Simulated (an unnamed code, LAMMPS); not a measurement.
# Which site? a vacancy of Hg in amorphous Zn20Hg10Se19S11 (60 atoms), part 2 of 3

Aim: make a vacancy of Hg at several sites of amorphous Zn20Hg10Se19S11 (60 atoms), relax each, and compare their energies.

unnamed code; Kohn-Sham DFT, RPBE, PAW (set soft_1), plane waves.

The cell: 20 Zn, 10 Hg, 19 Se and 11 S. The quench rate of 100 K/ps is many orders above laboratory rates. The network of bonds at the start is that of the classical potential that made the cell. Only the Γ point is sampled, in a cell whose shortest periodic width is 11 Å. The levels lack spin–orbit coupling.

So far. Step 2 (Single point at the start): The r.m.s. force at the start is 0.52 eV/Å. Step 3 (Relaxation): The relaxation converged after 46 steps, 12.2 eV below its start, with a largest force component of 0.025 eV/Å.

## Step 4: Single point at the relaxed geometry

The electronic structure is read at the final geometry, in a run of its own.

The input, input.yaml:

```yaml
crystal:
  lattice:
    - [11.2355, 0.0, 0.0]
    - [0.0, 11.2355, 0.0]
    - [0.0, 0.0, 11.2355]
  atoms:
    - { symbol: Zn, position: [0.75294, 0.01216, 0.42047] }
    - { symbol: Zn, position: [0.98941, 0.61467, 0.63077] }
    - { symbol: Zn, position: [0.29497, 0.03113, 0.29541] }
    - { symbol: Zn, position: [0.48025, 0.86473, 0.49431] }
    - { symbol: Zn, position: [0.40028, 0.77079, 0.76869] }
    - { symbol: Zn, position: [0.55885, 0.11669, 0.7238] }
    [... 48 atom lines left out ...]
    - { symbol: S, position: [0.80709, 0.95033, 0.23414] }
    - { symbol: S, position: [0.85196, 0.59927, 0.20976] }
    - { symbol: S, position: [0.85283, 0.88368, 0.55806] }
    - { symbol: S, position: [0.60881, 0.79565, 0.02335] }
    - { symbol: S, position: [0.58594, 0.73152, 0.38268] }
    - { symbol: S, position: [0.38741, 0.22189, 0.3035] }
kpoints:
  mp_grid: { grid: [1, 1, 1] }
hamiltonian:
  xc: rpbe
  pseudopotentials: { kind: paw, paw: { folder: soft_1 } }
scf:
  occupations: { method: fermi_dirac, width: 0.025 }
output:
  forces: true
  stress: true
  populations: intrinsic
  dos:
    method: { smearing: { sigma: 0.08 } }
    de: 0.1
    projected: { site_lists: { Hg: [Hg], S: [S], Se: [Se], Zn: [Zn] } }
  eigenvalues: true
  write_density: true
  write_potential: true
  volumetric_format: npy
```

Started as:

```
$ dft run input.yaml --threads 4 --pin off --max-ram 8192MiB --backend cpu --events-out ev --progress --plain --runs-dir out
```

Numbers of over 12 decimals in the logs are rounded to 6 here.

The program printed:

```text
[...]
Crystal: 60 atoms, lattice volume = 1418.330 Å³
Basis set: ecut = 420 eV, 27633 PW (Γ), exchange–correlation on 160×160×160 points (8 copies of the dense FFT grid, shifted against one another)
Bands: 486, of which v1, the nominal top of the filled ones, is band 405 counted from 1 (404 counted from 0)
Symmetry: 1 space group operations
[...]
k-points: 1
[...]
SCF iter   1: F=—  HF=-318817.974029 eV  |F-HF|=—  |Δ(HF+E_count)|=         —  Δρ=5.48e-2  dr2=7.05e1  ethr=3.10e-3  ⟨swp⟩=6.0  Hψ=1940  notcnv=0  defer=45
[...]
SCF iter  15: F=-318801.417416 eV  HF=-318801.417416 eV  |F-HF|=1.69e-8  |Δ(HF+E_count)|=   1.90e-7  Δρ=1.25e-6  dr2=2.12e-8  ethr=1.23e-11  ⟨swp⟩=10.0  Hψ=3490  notcnv=0
SCF 1 converged in 15 iterations: F = -318801.417416 eV  dr2 = 2.12e-8
[...]
SCF converged after 15 iterations
Free energy (F): -318801.417416 eV
[...]
Internal energy: -318801.417416 eV  (E = F + TS)
E sigma→0 (E₀):  -318801.417416 eV
Fermi energy:    7.749353 eV
[...]
--- Forces (eV/Å), atoms counted from 1 ---
  atom   1  Zn    -0.00404172    -0.01053215     0.00058131
  atom   2  Zn    -0.00826145    -0.00902419    -0.00174768
  atom   3  Zn    -0.00078838    -0.01304004    -0.00863964
  atom   4  Zn    -0.00834524     0.00122905    -0.00598440
  atom   5  Zn     0.00092226     0.00048674    -0.00957393
  atom   6  Zn    -0.00213369     0.00832367    -0.00525658
  atom   7  Zn    -0.00826668    -0.00805669     0.01685161
  atom   8  Zn     0.01053875     0.00292450     0.00213750
  atom   9  Zn    -0.00305467     0.00230408     0.01204558
  atom  10  Zn     0.01277666     0.00484625    -0.00733487
  atom  11  Zn     0.00477574     0.00282872    -0.00412168
  atom  12  Zn    -0.00222208    -0.00544207    -0.00076857
  atom  13  Zn    -0.00344022    -0.00524220     0.01327525
  atom  14  Zn     0.00302912    -0.00407303     0.01068492
[...]
atom  59  S     -0.00184566     0.00261910     0.01256727
  atom  60  S     -0.00539145     0.01375791    -0.00257908
  max |Σ_I F_I| component: 1.96e-5 eV/Å
--- Stress (GPa, compression-positive) ---
        4.485267       0.250138      -0.546097
        0.250138       4.670308       0.182115
       -0.546097       0.182115       4.341378
  P = ⅓ Tr σ = 4.4990 GPa (44.990 kbar)
--- Band table (eV) ---
[...]
--- intrinsic populations: 60 sites ---
  site symbol       q [e]
     0     Zn     10.7606
     1     Zn     10.7686
     2     Zn     10.7895
[...]
59      S      7.2799
  spilling = 0.000000 (of n_electrons = 810.000000)
```

Run time: 76 s. Hardware: 4 threads of Arm Neoverse N1, shared host; peak memory 2.4 GiB.

The run gave:

- free energy: -318801.4174 eV
- free energy per atom: -5313.3570 eV/atom
- SCF cycles: 15
- pressure: 4.499 GPa
- r.m.s. force component: 0.00806 eV/Å
- longest force: 0.02904 eV/Å
- Fermi energy: 7.749 eV
- gap (highest filled to lowest empty level): 1.182 eV

Intrinsic-atomic-orbital charges by element and coordination:

```csv
element,coordination,atoms,mean charge (e),spread,least,most
Hg,all,10,0.823,0.150,0.6,0.995
Hg,1,3,0.627,0.0223,0.6,0.655
Hg,2,4,0.850,0.0854,0.708,0.938
Hg,3,2,0.989,0.0057,0.983,0.995
Hg,4,1,0.971,0,0.971,0.971
S,all,11,-1.21,0.169,-1.39,-0.711
S,3,7,-1.26,0.0738,-1.39,-1.13
S,4,4,-1.12,0.237,-1.28,-0.711
Se,all,19,-1.02,0.211,-1.30,-0.460
Se,3,12,-0.971,0.202,-1.17,-0.460
Se,4,7,-1.10,0.204,-1.30,-0.628
Zn,all,20,1.22,0.042,1.05,1.26
Zn,3,5,1.19,0.0719,1.05,1.25
Zn,4,14,1.23,0.0157,1.19,1.26
Zn,5,1,1.22,0,1.22,1.22
```

States in the cell by windows of 1 eV, zero at the Fermi level; the larger projections on atomic orbitals stand beside the total:

```csv
from (eV),to (eV),total,Zn d,Se p,Hg d,S p,Zn s,Se s
-18,-16,0.0,0.0,0.0,0.0,0.0,0.0,0.0
-16,-15,2.0,0.0,0.1,0.0,0.1,0.2,0.9
-15,-14,2.0,0.0,0.1,0.0,0.0,0.1,1.7
-14,-13,22.6,0.4,0.2,0.4,0.1,2.4,11.3
-13,-12,33.4,1.2,0.4,0.5,0.2,1.2,19.0
-12,-9,0.0,0.0,0.0,0.0,0.0,0.0,0.0
-9,-8,2.3,0.3,0.1,1.7,0.0,0.0,0.0
-8,-7,130.2,80.3,5.0,38.1,4.4,1.1,0.4
-7,-6,167.5,108.8,2.5,52.4,1.2,0.6,0.8
-6,-5,25.0,2.8,6.6,2.0,5.8,3.6,0.6
-5,-4,30.1,2.0,10.8,1.6,6.7,3.7,0.8
-4,-3,28.1,1.0,13.1,0.7,9.0,1.3,0.4
-3,-2,40.5,1.3,21.1,0.9,13.5,0.8,0.3
-2,-1,45.4,1.2,26.0,0.8,13.6,0.5,0.2
-1,0,10.8,0.2,7.5,0.2,2.2,0.1,0.1
0,1,3.8,0.0,1.4,0.1,0.2,0.3,0.2
1,2,17.2,0.1,6.5,0.3,1.5,1.4,0.4
2,3,23.3,0.1,3.6,0.1,1.7,7.1,0.3
3,4,27.4,0.0,2.9,0.0,2.0,6.8,0.2
4,5,29.5,0.0,1.6,0.0,1.1,3.1,0.1
```

The curve was stored every 0.10 eV, coarse against its broadening of 0.08 eV, so these counts are rough.

The stored curve holds about 540 of the 810 electrons; the rest, give or take the few that broadening carries across the Fermi level, lie in deeper levels below its range.

The levels nearest the highest filled one (over half full), pooled over k-points and spins:

```csv
level less the highest filled one (eV),occupation
-0.377,2
-0.299,2
-0.246,2
-0.185,2
-0.163,2
0,2
1.18,0
1.58,0
1.73,0
1.81,0
1.89,0
1.97,0
```

Valence density in the ac plane at fractional y = 0.771, with atoms of Zn and Hg and Se and S within 0.2 Å of it. It is the smooth field of the valence electrons, not physical close to the nuclei.

Values in e/Å³, 13 rows by 16 columns, each cell a mean:
```
 0  0  0  0  0  0  0  0  0  1  1  1  4  2  0  0
 1  0  0  0  0  0  0  0  0  0  0  2 11  6  0  0
 1  0  0  0  0  1 13  2  0  0  0  0  2  1  0  1
 0  0  0  0  0  1  7  1  0  0  0  0  0  0  0  0
 0  0  0  0  0  1  0  0  0  0  0  0  0  0  0  0
 0  0  0  0  1  1  1  0  0  0  0  1  0  0  0  0
15  1  0  0  0  1  0  0  0  0  0  1  0  0  0  7
 5  0  0  0  0  0  0  0  1  1  1  0  0  0  0  3
 0  0  0  0  0  0  0  0  1  1  1  0  0  0  1  1
 0  0  0  0  0  0  0  0  0  0  1  0  0  0  8  8
 0  0  0  0  2  1  0  0  0  0  1  0  0  0  1  1
 1  1  1  1  8  1  0  0  0  1  1  0  0  0  0  0
 0  1  0  0  0  0  0  0  0  1  1  0  0  0  0  0
```
Columns run along a (11.2 Å), rows up along c (11.2 Å). Atoms in or near the plane, at fractional coordinates: Zn at (0.40, 0.77), Zn at (0.93, 0.26), Hg at (0.78, 0.89), Se at (0.00, 0.47), S at (0.33, 0.57).

Electrostatic potential energy in the ac plane at fractional y = 0.771, with atoms of Zn and Hg and Se and S within 0.2 Å of it. With pseudopotentials it is smooth inside the atoms' cores, unlike the true potential.

Ten even steps from '0' (-37 eV) to '9' (12 eV), each cell a mean:
```
99999999999999999853368765689999
99999999999999999998887310148999
78999999999999999999996100027887
56899999999755789999997300148875
56889999997200169999999755689875
78899999996000058887899999999988
99999999998411379877799999999999
99999999998877899988899999999999
99999999864478999999998899999999
99999998601038999999975578999999
67899998501027999999851147899987
75689999853368888999863358999756
97589999998899988888888889999659
76689999999999998633689999999757
67899999999999998300379999999876
89999999999999998522589999998778
89999999999999999877889999984113
69999999999999999987557899960000
79999999888999999984114899972002
88788985224899999986446899997667
75556872001699999998889999999999
75556873002699999976689999999999
86567997657899999720148999999999
99889999999999999611038999999999
```
Columns run along a (11.2 Å; values clipped at the 3rd and 97th percentile), rows up along c (11.2 Å). Atoms in or near the plane, at fractional coordinates: Zn at (0.40, 0.77), Zn at (0.93, 0.26), Hg at (0.78, 0.89), Se at (0.00, 0.47), S at (0.33, 0.57).

Filled and empty levels are parted by 1.18 eV (at Γ alone); a semilocal functional tends to put such gaps too low. In a disordered cell it changes from sample to sample, and tail or defect levels can set it. Mean intrinsic-atomic-orbital charges: Hg +0.82, S -1.21, Se -1.02, Zn +1.22 e. The largest share in the top eV of filled states is Se p (65 % of the projected weight), and in the lowest eV of empty states Se p (46 % of the projected weight).

(Continued in part 3 of 3.)

[Logs are printed without paths, hosts, clocks, repeated set-up lines and the standing remarks that a program may print on its own settings, such as how far it seeks lower states.]

[Hosts, paths, dates, database ids (printed as entryN), source tags and the programs' standing remarks are cut or masked in the printed files.]
